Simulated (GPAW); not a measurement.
## Work function of Cl/Mo(110) at several levels

How far do functional and basis move the work function of Cl/Mo(110)?

Calculated with GPAW 26.7.0; GPAW, PAW setups; slab in vacuum, relaxation, in the first sound run; inputs show where later runs differ.

This is a report of a sequence of runs, with most program output left out.

## (1) Set-up

The cell holds 5 atoms: 4 Mo and 1 Cl. Its edges and angles: a = 2.728 Å, b = 2.728 Å, c = 26.860 Å, α = 90.0°, β = 90.0°, γ = 70.5°. Vacuum lies along c.

## (2) Relaxation

Forces are removed first; all later runs use this geometry. The lowest 2 atoms are held at bulk positions and keep their forces.

run.py reads:

```python
import json
import numpy as np
from ase import Atoms
from ase.constraints import FixAtoms
from ase.optimize import BFGS
from gpaw import GPAW, PW

slab = Atoms(
    ['Mo', 'Mo', 'Mo', 'Mo', 'Cl'],
    positions=[
        [0.00000, 0.00000, 9.00000],
        [2.22739, -0.00000, 11.22739],
        [0.00000, 0.00000, 13.45477],
        [2.22739, -0.00000, 15.68216],
        [0.00000, 0.00000, 17.86040]],
    cell=[[2.22739, -1.575, 0.0], [2.22739, 1.575, 0.0], [0.0, 0.0, 26.8604]],
    pbc=[True, True, False])

slab.calc = GPAW(mode=PW(400), xc='PBE', kpts={'size': (12, 12, 1), 'gamma': True},
                 occupations={'name': 'fermi-dirac', 'width': 0.1}, nbands='160%',
                 convergence={'density': 1e-05}, maxiter=200,
                 poissonsolver={'dipolelayer': 'xy'},
                 symmetry={'tolerance': 1e-3, 'extra_ids': [1, 1, 0, 0, 0]}, txt='slab.txt')
result = {}
slab.set_constraint(FixAtoms([0, 1]))
path = []
opt = BFGS(slab, maxstep=0.2)
opt.attach(lambda: path.append((slab.get_potential_energy(), slab.positions.tolist(), slab.get_forces().tolist())))
result['relaxed'] = bool(opt.run(fmax=0.03, steps=40))
result['path'] = path
energy = slab.get_potential_energy()
fermi = slab.calc.get_fermi_level()
v = slab.calc.get_electrostatic_potential().mean((0, 1)) - fermi
n = slab.calc.get_pseudo_density().mean((0, 1))
L = slab.cell[2, 2]
z = np.arange(len(v)) * L / len(v)
low, high = slab.positions[:, 2].min(), slab.positions[:, 2].max()
below, above = np.interp([low - 6.8, high + 6.8], z, v)
slopes = [np.interp(x, z, np.gradient(v, z)) for x in (low - 6.8, high + 6.8)]
eps = np.array([[slab.calc.get_eigenvalues(k, s) for k in range(len(slab.calc.get_ibz_k_points()))]
                for s in range(slab.calc.get_number_of_spins())]) - fermi
top, bottom = eps[eps < 0].max(), eps[eps > 0].min()
dipole = slab.get_dipole_moment()[2]
print(f'energy {energy:.4f} eV, Fermi level {fermi:.4f} eV, dipole {dipole:.5f} e A')
print(f'potential 6.8 A off the faces, from the Fermi level: lower {below:.4f} eV, upper {above:.4f} eV')
print(f'slope of the potential there: lower {slopes[0]:.5f}, upper {slopes[1]:.5f} eV/A')
print(f'nearest levels on the mesh: {top:.4f} and {bottom:.4f} eV')
print('magnetic moment', round(slab.get_magnetic_moment(), 3))
result.update(energy=energy, fermi=fermi, dipole=dipole, below=below, above=above, slopes=slopes, edges=[top, bottom],
              z=z.tolist(), v=v.tolist(), n=n.tolist(), positions=slab.positions.tolist(),
              forces=slab.get_forces(apply_constraint=False).tolist(), moments=slab.get_magnetic_moments().tolist())
json.dump(result, open('result.json', 'w'))
```

Started as:

```sh
> OMP_NUM_THREADS=1 OPENBLAS_NUM_THREADS=1 python run.py
```

Wall time 29 min (1 thread of Intel Xeon Platinum 8488C (Sapphire Rapids), shared host); peak memory 0.32 GiB.

This run has no spin polarisation, although Mo can carry a moment.

The steps of the relaxation:

```tsv
step	energy less that of the first step (eV)	largest force (eV/Å)
1	0.0000	0.9690
2	-0.0214	0.9222
3	0.0095	1.8013
4	-0.1006	0.5045
5	-0.1129	0.2414
6	-0.1148	0.2099
7	-0.1155	0.1977
8	-0.1206	0.2839
9	-0.1217	0.2431
10	-0.1271	0.0656
11	-0.1277	0.0274
```

The atoms that moved most (Å):

```tsv
atom	dx	dy	dz	length
Cl5	0.000	0.000	-0.209	0.209
```

The relaxed structure:

```xyz
5
Lattice="2.2274 -1.5750 0.0000 2.2274 1.5750 0.0000 0.0000 0.0000 26.8604" Properties=species:S:1:pos:R:3
Mo    0.0000    0.0000    9.0000
Mo    2.2274    0.0000   11.2274
Mo    0.0000    0.0000   13.4553
Mo    2.2274    0.0000   15.6839
Cl    0.0000    0.0000   17.6511
```

Numbers from this step:

```yaml
dipole_along_the_normal: -0.006058 e·Å
levels_nearest_the_fermi_level_on_the_mesh: -0.008312, 0.01113 eV from the Fermi level
upper_work_function: 4.761 eV
lower_work_function: 4.604 eV
```

The electrostatic potential energy of an electron (without an applied field's), less the Fermi level, planar mean oscillates, so the rows of the table below give means over windows of 2.26 Å about each position, cut where the curve ends. Its maxima inside the range that stand out by 2 % of the span (Å: eV): 10.1: -2.05, 12.4: -2.23, 14.6: -2.23, 16.8: -3.08. Its minima: 9.0: -28.1, 11.2: -28.4, 13.4: -28.5, 15.7: -28.8, 17.6: -24.5.

The electrostatic potential energy of an electron (without an applied field's), less the Fermi level, planar mean by z; means over each step:

```tsv
z (Å)	electrostatic potential energy of an electron (without an applied field's), less the Fermi level, planar mean (eV)
1.13	4.61
3.39	4.60
5.65	4.54
7.91	-5.38
10.17	-13.6
12.43	-13.8
14.69	-13.8
16.95	-13.3
19.21	2.91
21.47	4.76
23.73	4.76
25.99	4.76
```

Table of pseudo valence density, planar mean by z:

```tsv
z (Å)	pseudo valence density, planar mean (e/Å³)
5.0	1.5e-4
5.5	5.1e-4
6.0	0.00164
6.5	0.00547
7.0	0.0176
7.5	0.0536
8.0	0.187
8.5	0.781
9.0	1.96
9.5	0.782
10.0	0.341
10.5	0.461
11.0	1.52
11.5	1.40
12.0	0.432
12.5	0.345
13.0	0.905
13.5	1.91
14.0	0.693
14.5	0.335
15.0	0.502
15.5	1.66
16.0	1.28
16.5	0.381
17.0	0.482
17.5	0.664
18.0	0.618
18.5	0.220
19.0	0.0424
19.5	0.00733
20.0	0.00129
20.5	2.6e-4
21.0	5.2e-5
```

The relaxation lowered the energy of the cell by 0.128 eV (energies extrapolated to zero smearing; the optimiser's log prints free energies). The largest force left on a free atom is 0.027 eV/Å.

## (3) Plane waves, PBE

With the geometry fixed, the planar mean of the potential gives the vacuum level on each side.

This step: GPAW, PAW setups; slab in vacuum (GPAW 26.7.0).

Edit run.py of step 2 so:

```diff
@@ -3,4 +3,2 @@
 from ase import Atoms
-from ase.constraints import FixAtoms
-from ase.optimize import BFGS
 from gpaw import GPAW, PW
@@ -12,5 +10,5 @@
         [2.22739, -0.00000, 11.22739],
-        [0.00000, 0.00000, 13.45477],
-        [2.22739, -0.00000, 15.68216],
-        [0.00000, 0.00000, 17.86040]],
+        [0.00000, 0.00000, 13.45533],
+        [2.22739, -0.00000, 15.68391],
+        [-0.00000, -0.00000, 17.65108]],
     cell=[[2.22739, -1.575, 0.0], [2.22739, 1.575, 0.0], [0.0, 0.0, 26.8604]],
@@ -22,10 +20,4 @@
                  poissonsolver={'dipolelayer': 'xy'},
-                 symmetry={'tolerance': 1e-3, 'extra_ids': [1, 1, 0, 0, 0]}, txt='slab.txt')
+                 symmetry={'tolerance': 1e-3}, txt='slab.txt')
 result = {}
-slab.set_constraint(FixAtoms([0, 1]))
-path = []
-opt = BFGS(slab, maxstep=0.2)
-opt.attach(lambda: path.append((slab.get_potential_energy(), slab.positions.tolist(), slab.get_forces().tolist())))
-result['relaxed'] = bool(opt.run(fmax=0.03, steps=40))
-result['path'] = path
 energy = slab.get_potential_energy()
```

Elapsed: 2.8 min, on 1 thread; peak memory 0.32 GiB.

This step gave:

```
dipole along the normal                    : -0.006072 e·Å
levels nearest the Fermi level on the mesh : -0.008271, 0.01113 eV from the Fermi level
```

The electrostatic potential energy of an electron (without an applied field's), less the Fermi level, planar mean oscillates, so the rows of the table below give means over windows of 2.26 Å about each position, cut where the curve ends. Its maxima inside the range that stand out by 2 % of the span (Å: eV): 10.1: -2.05, 12.4: -2.23, 14.6: -2.23, 16.8: -3.08. Its minima: 9.0: -28.1, 11.2: -28.4, 13.4: -28.5, 15.7: -28.8, 17.6: -24.5.

Table of electrostatic potential energy of an electron (without an applied field's), less the Fermi level, planar mean by z; means over each step:

(Unchanged from step 2.)

The pseudo valence density, planar mean oscillates, so the rows of the table below give means over windows of 2.15 Å about each position, cut where the curve ends. Its maxima inside the range that stand out by 2 % of the span (Å: e/Å³): 9.0: 1.99, 11.2: 1.96, 13.5: 1.92, 15.7: 2.02, 17.4: 0.691. Its minima: 10.1: 0.322, 12.2: 0.325, 14.6: 0.324, 16.5: 0.350.

Pseudo valence density, planar mean against z; means over each step:

z (Å), pseudo valence density, planar mean (e/Å³) and a bar:
```
     3.22       0.00 
     5.37       0.00 
     7.52       0.17 ######
     9.67       0.90 #############################
    11.82       0.90 #############################
    13.97       0.91 #############################
    16.12       0.93 ##############################
    18.27       0.37 ############
    20.42       0.00 
    22.57       0.00
```

Force by atom:

```tsv
atom	x (eV/Å)	y (eV/Å)	z (eV/Å)	size
Mo1	0.000	0.000	0.563	0.563
Mo2	0.000	0.000	-0.557	0.557
Mo3	0.000	0.000	0.022	0.022
Mo4	0.000	0.000	-0.001	0.001
Cl5	0.000	0.000	-0.027	0.027
```

The potential is flat to 1.3e-4 eV/Å where it is read, so the vacuum is wide enough.

## (4) Self-consistent run: xc = "revPBE"

The same geometry under revPBE, to see how far the functional moves the levels against the vacuum.

Edit run.py of step 3 so:

```diff
@@ -16,3 +16,3 @@
 
-slab.calc = GPAW(mode=PW(400), xc='PBE', kpts={'size': (12, 12, 1), 'gamma': True},
+slab.calc = GPAW(mode=PW(400), xc='revPBE', kpts={'size': (12, 12, 1), 'gamma': True},
                  occupations={'name': 'fermi-dirac', 'width': 0.1}, nbands='160%',
```

Elapsed: 2.9 min, on 1 thread; peak memory 0.32 GiB.

Numbers from this step:

| Item | Value |
| --- | --- |
| dipole along the normal | -0.006877 e·Å |
| levels nearest the Fermi level on the mesh | -0.01085, 0.01109 eV from the Fermi level |
| upper work function | 4.654 eV |
| lower work function | 4.477 eV |

Electrostatic potential energy of an electron (without an applied field's), less the Fermi level, planar mean against z:

```tsv
z (Å)	electrostatic potential energy of an electron (without an applied field's), less the Fermi level, planar mean (eV)
0.0	4.57
0.5	4.48
1.0	4.48
1.5	4.48
2.0	4.48
2.5	4.48
3.0	4.48
3.5	4.48
4.0	4.48
4.5	4.47
5.0	4.47
5.5	4.46
6.0	4.42
6.5	4.31
7.0	3.93
7.5	2.69
8.0	-1.26
8.5	-13.6
9.0	-28.0
9.5	-13.7
10.0	-2.48
10.5	-6.78
11.0	-24.4
11.5	-22.9
12.0	-5.84
12.5	-3.08
13.0	-15.6
13.5	-28.2
14.0	-12.3
14.5	-2.38
15.0	-8.04
15.5	-25.8
16.0	-21.8
16.5	-6.04
17.0	-4.54
17.5	-21.7
18.0	-12.4
18.5	1.27
19.0	4.06
19.5	4.54
20.0	4.63
20.5	4.65
21.0	4.65
21.5	4.65
22.0	4.65
22.5	4.65
23.0	4.65
23.5	4.65
24.0	4.65
24.5	4.65
25.0	4.65
25.5	4.65
26.0	4.65
26.5	4.64
```

Pseudo valence density, planar mean against z:

```tsv
z (Å)	pseudo valence density, planar mean (e/Å³)
5.0	1.5e-4
5.5	5.0e-4
6.0	0.00159
6.5	0.00532
7.0	0.0174
7.5	0.0534
8.0	0.187
8.5	0.782
9.0	1.96
9.5	0.783
10.0	0.341
10.5	0.461
11.0	1.52
11.5	1.40
12.0	0.432
12.5	0.345
13.0	0.905
13.5	1.91
14.0	0.693
14.5	0.335
15.0	0.502
15.5	1.66
16.0	1.28
16.5	0.380
17.0	0.482
17.5	0.664
18.0	0.619
18.5	0.221
19.0	0.0420
19.5	0.00715
20.0	0.00127
20.5	2.6e-4
21.0	5.3e-5
```

Force by atom:

```tsv
atom	x (eV/Å)	y (eV/Å)	z (eV/Å)	size
Mo1	0.000	0.000	0.442	0.442
Mo2	0.000	0.000	-0.559	0.559
Mo3	0.000	0.000	0.023	0.023
Mo4	0.000	0.000	0.002	0.002
Cl5	0.000	0.000	0.091	0.091
```

The upper face's work function is 4.654 eV, against 4.761 eV in the first plane-wave PBE run at this geometry.

## (5) OptPBE vdW: xc = "optPBE-vdW"

The same geometry under optPBE-vdW, to see how far the functional moves the levels against the vacuum (the van der Waals functionals take revPBE setups).

Edit run.py of step 4 so:

```diff
@@ -16,3 +16,3 @@
 
-slab.calc = GPAW(mode=PW(400), xc='revPBE', kpts={'size': (12, 12, 1), 'gamma': True},
+slab.calc = GPAW(mode=PW(400), xc='optPBE-vdW', kpts={'size': (12, 12, 1), 'gamma': True},
                  occupations={'name': 'fermi-dirac', 'width': 0.1}, nbands='160%',
```

Wall time 3 min (1 thread); peak memory 0.45 GiB.

This step gave:

- dipole along the normal: -0.009581 e·Å
- levels nearest the Fermi level on the mesh: -0.01364, 0.01010 eV from the Fermi level
- upper work function: 5.028 eV
- lower work function: 4.781 eV

The electrostatic potential energy of an electron (without an applied field's), less the Fermi level, planar mean oscillates, so the rows of the table below give means over windows of 2.26 Å about each position, cut where the curve ends. Its maxima inside the range that stand out by 2 % of the span (Å: eV): 10.1: -2.12, 12.4: -2.29, 14.6: -2.29, 16.8: -3.08. Its minima: 9.0: -28.0, 11.2: -28.3, 13.4: -28.4, 15.7: -28.7, 17.6: -24.4.

Table of electrostatic potential energy of an electron (without an applied field's), less the Fermi level, planar mean by z; means over each step:

```tsv
z (Å)	electrostatic potential energy of an electron (without an applied field's), less the Fermi level, planar mean (eV)
1.13	4.79
3.39	4.78
5.65	4.70
7.91	-5.31
10.17	-13.6
12.43	-13.8
14.69	-13.8
16.95	-13.2
19.21	3.12
21.47	5.03
23.73	5.03
25.99	5.02
```

The upper face's work function is 5.028 eV, against 4.761 eV in the first plane-wave PBE run at this geometry.

## (6) Self-consistent run: xc = "LDA"

The same geometry under LDA, to see how far the functional moves the levels against the vacuum.

Edit run.py of step 5 so:

```diff
@@ -16,3 +16,3 @@
 
-slab.calc = GPAW(mode=PW(400), xc='optPBE-vdW', kpts={'size': (12, 12, 1), 'gamma': True},
+slab.calc = GPAW(mode=PW(400), xc='LDA', kpts={'size': (12, 12, 1), 'gamma': True},
                  occupations={'name': 'fermi-dirac', 'width': 0.1}, nbands='160%',
```

It took 2.9 min on 1 thread; peak memory 0.32 GiB.

Numbers from this step:

```
dipole along the normal                    : -0.004866 e·Å
levels nearest the Fermi level on the mesh : -0.001594, 0.006957 eV from the Fermi level
upper work function                        : 5.026 eV
lower work function                        : 4.900 eV
```

The electrostatic potential energy of an electron (without an applied field's), less the Fermi level, planar mean by z:

```tsv
z (Å)	electrostatic potential energy of an electron (without an applied field's), less the Fermi level, planar mean (eV)
0.0	4.96
0.5	4.90
1.0	4.90
1.5	4.90
2.0	4.90
2.5	4.90
3.0	4.90
3.5	4.90
4.0	4.90
4.5	4.90
5.0	4.90
5.5	4.89
6.0	4.85
6.5	4.74
7.0	4.35
7.5	3.09
8.0	-0.904
8.5	-13.3
9.0	-27.7
9.5	-13.4
10.0	-2.13
10.5	-6.44
11.0	-24.1
11.5	-22.6
12.0	-5.50
12.5	-2.73
13.0	-15.3
13.5	-28.0
14.0	-12.0
14.5	-2.02
15.0	-7.69
15.5	-25.5
16.0	-21.5
16.5	-5.64
17.0	-4.23
17.5	-21.4
18.0	-12.1
18.5	1.54
19.0	4.40
19.5	4.91
20.0	5.00
20.5	5.02
21.0	5.03
21.5	5.03
22.0	5.03
22.5	5.03
23.0	5.03
23.5	5.03
24.0	5.03
24.5	5.03
25.0	5.03
25.5	5.03
26.0	5.03
26.5	5.02
```

The upper face's work function is 5.026 eV, against 4.761 eV in the first plane-wave PBE run at this geometry.

## (7) Self-consistent run: xc = "vdW-DF2"

The same geometry under vdW-DF2, to see how far the functional moves the levels against the vacuum (the van der Waals functionals take revPBE setups).

Edit run.py of step 6 so:

```diff
@@ -16,3 +16,3 @@
 
-slab.calc = GPAW(mode=PW(400), xc='LDA', kpts={'size': (12, 12, 1), 'gamma': True},
+slab.calc = GPAW(mode=PW(400), xc='vdW-DF2', kpts={'size': (12, 12, 1), 'gamma': True},
                  occupations={'name': 'fermi-dirac', 'width': 0.1}, nbands='160%',
```

Elapsed: 3.2 min, on 1 thread; peak memory 0.45 GiB.

Numbers from this step:

```
dipole along the normal                    : -0.01357 e·Å
levels nearest the Fermi level on the mesh : -0.02116, 0.01283 eV from the Fermi level
upper work function                        : 5.240 eV
lower work function                        : 4.889 eV
```

The upper face's work function is 5.240 eV, against 4.761 eV in the first plane-wave PBE run at this geometry.

## (8) Self-consistent run: xc = "RPBE"

The same geometry under RPBE, to see how far the functional moves the levels against the vacuum.

Edit run.py of step 7 so:

```diff
@@ -16,3 +16,3 @@
 
-slab.calc = GPAW(mode=PW(400), xc='vdW-DF2', kpts={'size': (12, 12, 1), 'gamma': True},
+slab.calc = GPAW(mode=PW(400), xc='RPBE', kpts={'size': (12, 12, 1), 'gamma': True},
                  occupations={'name': 'fermi-dirac', 'width': 0.1}, nbands='160%',
```

The job ended after 3 min (1 thread; peak memory 0.32 GiB).

Numbers from this step:

```yaml
dipole_along_the_normal: -0.007795 e·Å
levels_nearest_the_fermi_level_on_the_mesh: -0.01114, 0.01157 eV from the Fermi level
upper_work_function: 4.657 eV
lower_work_function: 4.456 eV
```

The electrostatic potential energy of an electron (without an applied field's), less the Fermi level, planar mean oscillates, so the rows of the table below give means over windows of 2.26 Å about each position, cut where the curve ends. Its maxima inside the range that stand out by 2 % of the span (Å: eV): 10.1: -2.14, 12.4: -2.31, 14.6: -2.32, 16.8: -3.16. Its minima: 9.0: -28.1, 11.2: -28.4, 13.4: -28.6, 15.7: -28.9, 17.6: -24.6.

Electrostatic potential energy of an electron (without an applied field's), less the Fermi level, planar mean against z; means over each step:

z (Å), electrostatic potential energy of an electron (without an applied field's), less the Fermi level, planar mean (eV) and a bar from the least value:
```
     1.13        4.5 ##############################
     3.39        4.5 ##############################
     5.65        4.4 ##############################
     7.91       -5.5 ##############
    10.17      -13.7 
    12.43      -13.9 
    14.69      -13.9 
    16.95      -13.3 #
    19.21        2.8 ###########################
    21.47        4.7 ##############################
    23.73        4.7 ##############################
    25.99        4.7 ##############################
```

The upper face's work function is 4.657 eV, against 4.761 eV in the first plane-wave PBE run at this geometry.

## (9) Real-space grid: mode = "fd"

A real-space grid is a second complete basis, so it checks the plane-wave result.

Edit run.py of step 8 so:

```diff
@@ -3,3 +3,3 @@
 from ase import Atoms
-from gpaw import GPAW, PW
+from gpaw import GPAW
 
@@ -16,3 +16,3 @@
 
-slab.calc = GPAW(mode=PW(400), xc='RPBE', kpts={'size': (12, 12, 1), 'gamma': True},
+slab.calc = GPAW(mode='fd', h=0.18, xc='PBE', kpts={'size': (12, 12, 1), 'gamma': True},
                  occupations={'name': 'fermi-dirac', 'width': 0.1}, nbands='160%',
```

The job ended after 21 min (1 thread; peak memory 1.9 GiB).

Numbers from this step:

- dipole along the normal: -0.006072 e·Å
- levels nearest the Fermi level on the mesh: -0.008161, 0.01029 eV from the Fermi level
- upper work function: 4.760 eV
- lower work function: 4.603 eV

(Part 1 of 2 ends here.)

[Logs are printed without paths, hosts, clocks, repeated set-up lines and the standing remarks that a program may print on its own settings, such as how far it seeks lower states.]

[Hosts, paths, dates, database ids (printed as entryN), source tags and the programs' standing remarks are cut or masked in the printed files.]
